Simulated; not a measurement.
# Mg(0001) / 4.25 Å vacuum / Mg(0001): a missing point of the current-voltage curve

Four biases are known. What current density flows at 1.5 V?

How it was computed: unnamed code, plane waves with PAW datasets, PBE; a slab with two metal leads whose outer parts are reservoirs, with density and current solved under bias (Landauer, 300 K). Both electrodes are alike, so the curve is odd in V.

Results; the value marked ? is to be predicted:

| bias (V) | drop between the leads' cuts (V) | current density (A/m²) |
| --- | --- | --- |
| 0.3 | 0.217 | 7.41×10¹³ |
| 0.6 | 0.448 | 1.23×10¹⁴ |
| 1 | 0.753 | 2.06×10¹⁴ |
| 1.5 | 1.08 | ? |
| 2 | 1.36 | 4.76×10¹⁴ |

Worked fit:

An odd curve starts as J = aV + bV³. Least squares on the four rows gives a = 2.02×10¹⁴ A/(m² V) and b = 9.08×10¹² A/(m² V³), so at 1.5 V: 2.02×10¹⁴ × 1.5 + 9.08×10¹² × 3.375. Predicted: 3.33×10¹⁴ A/m².

**The withheld run.**

3.35×10¹⁴ A/m², so the prediction is 0.71 % too low. The fit misses the rows shown by up to 18 %, and the cubic term makes 15 % of the current at 2 V, too little against the scatter to be read. The conductance at 0 V, 2.85×10¹⁴ S/m², is 1.4 times a: either the curve has structure at low bias that two terms miss, or narrow levels at zero bias are poorly sampled.

Caveats: On every other k-point the currents of these runs, at any bias, move by up to 9.0 %. Atoms are frozen on ideal sites at every bias.

Cost of the run (SCF and current under bias, PBE, Mg, 20 atoms, k-mesh 7×7×1, cutoff 420 eV): 8 min of wall time on 8 threads of Arm Neoverse V1, shared host.
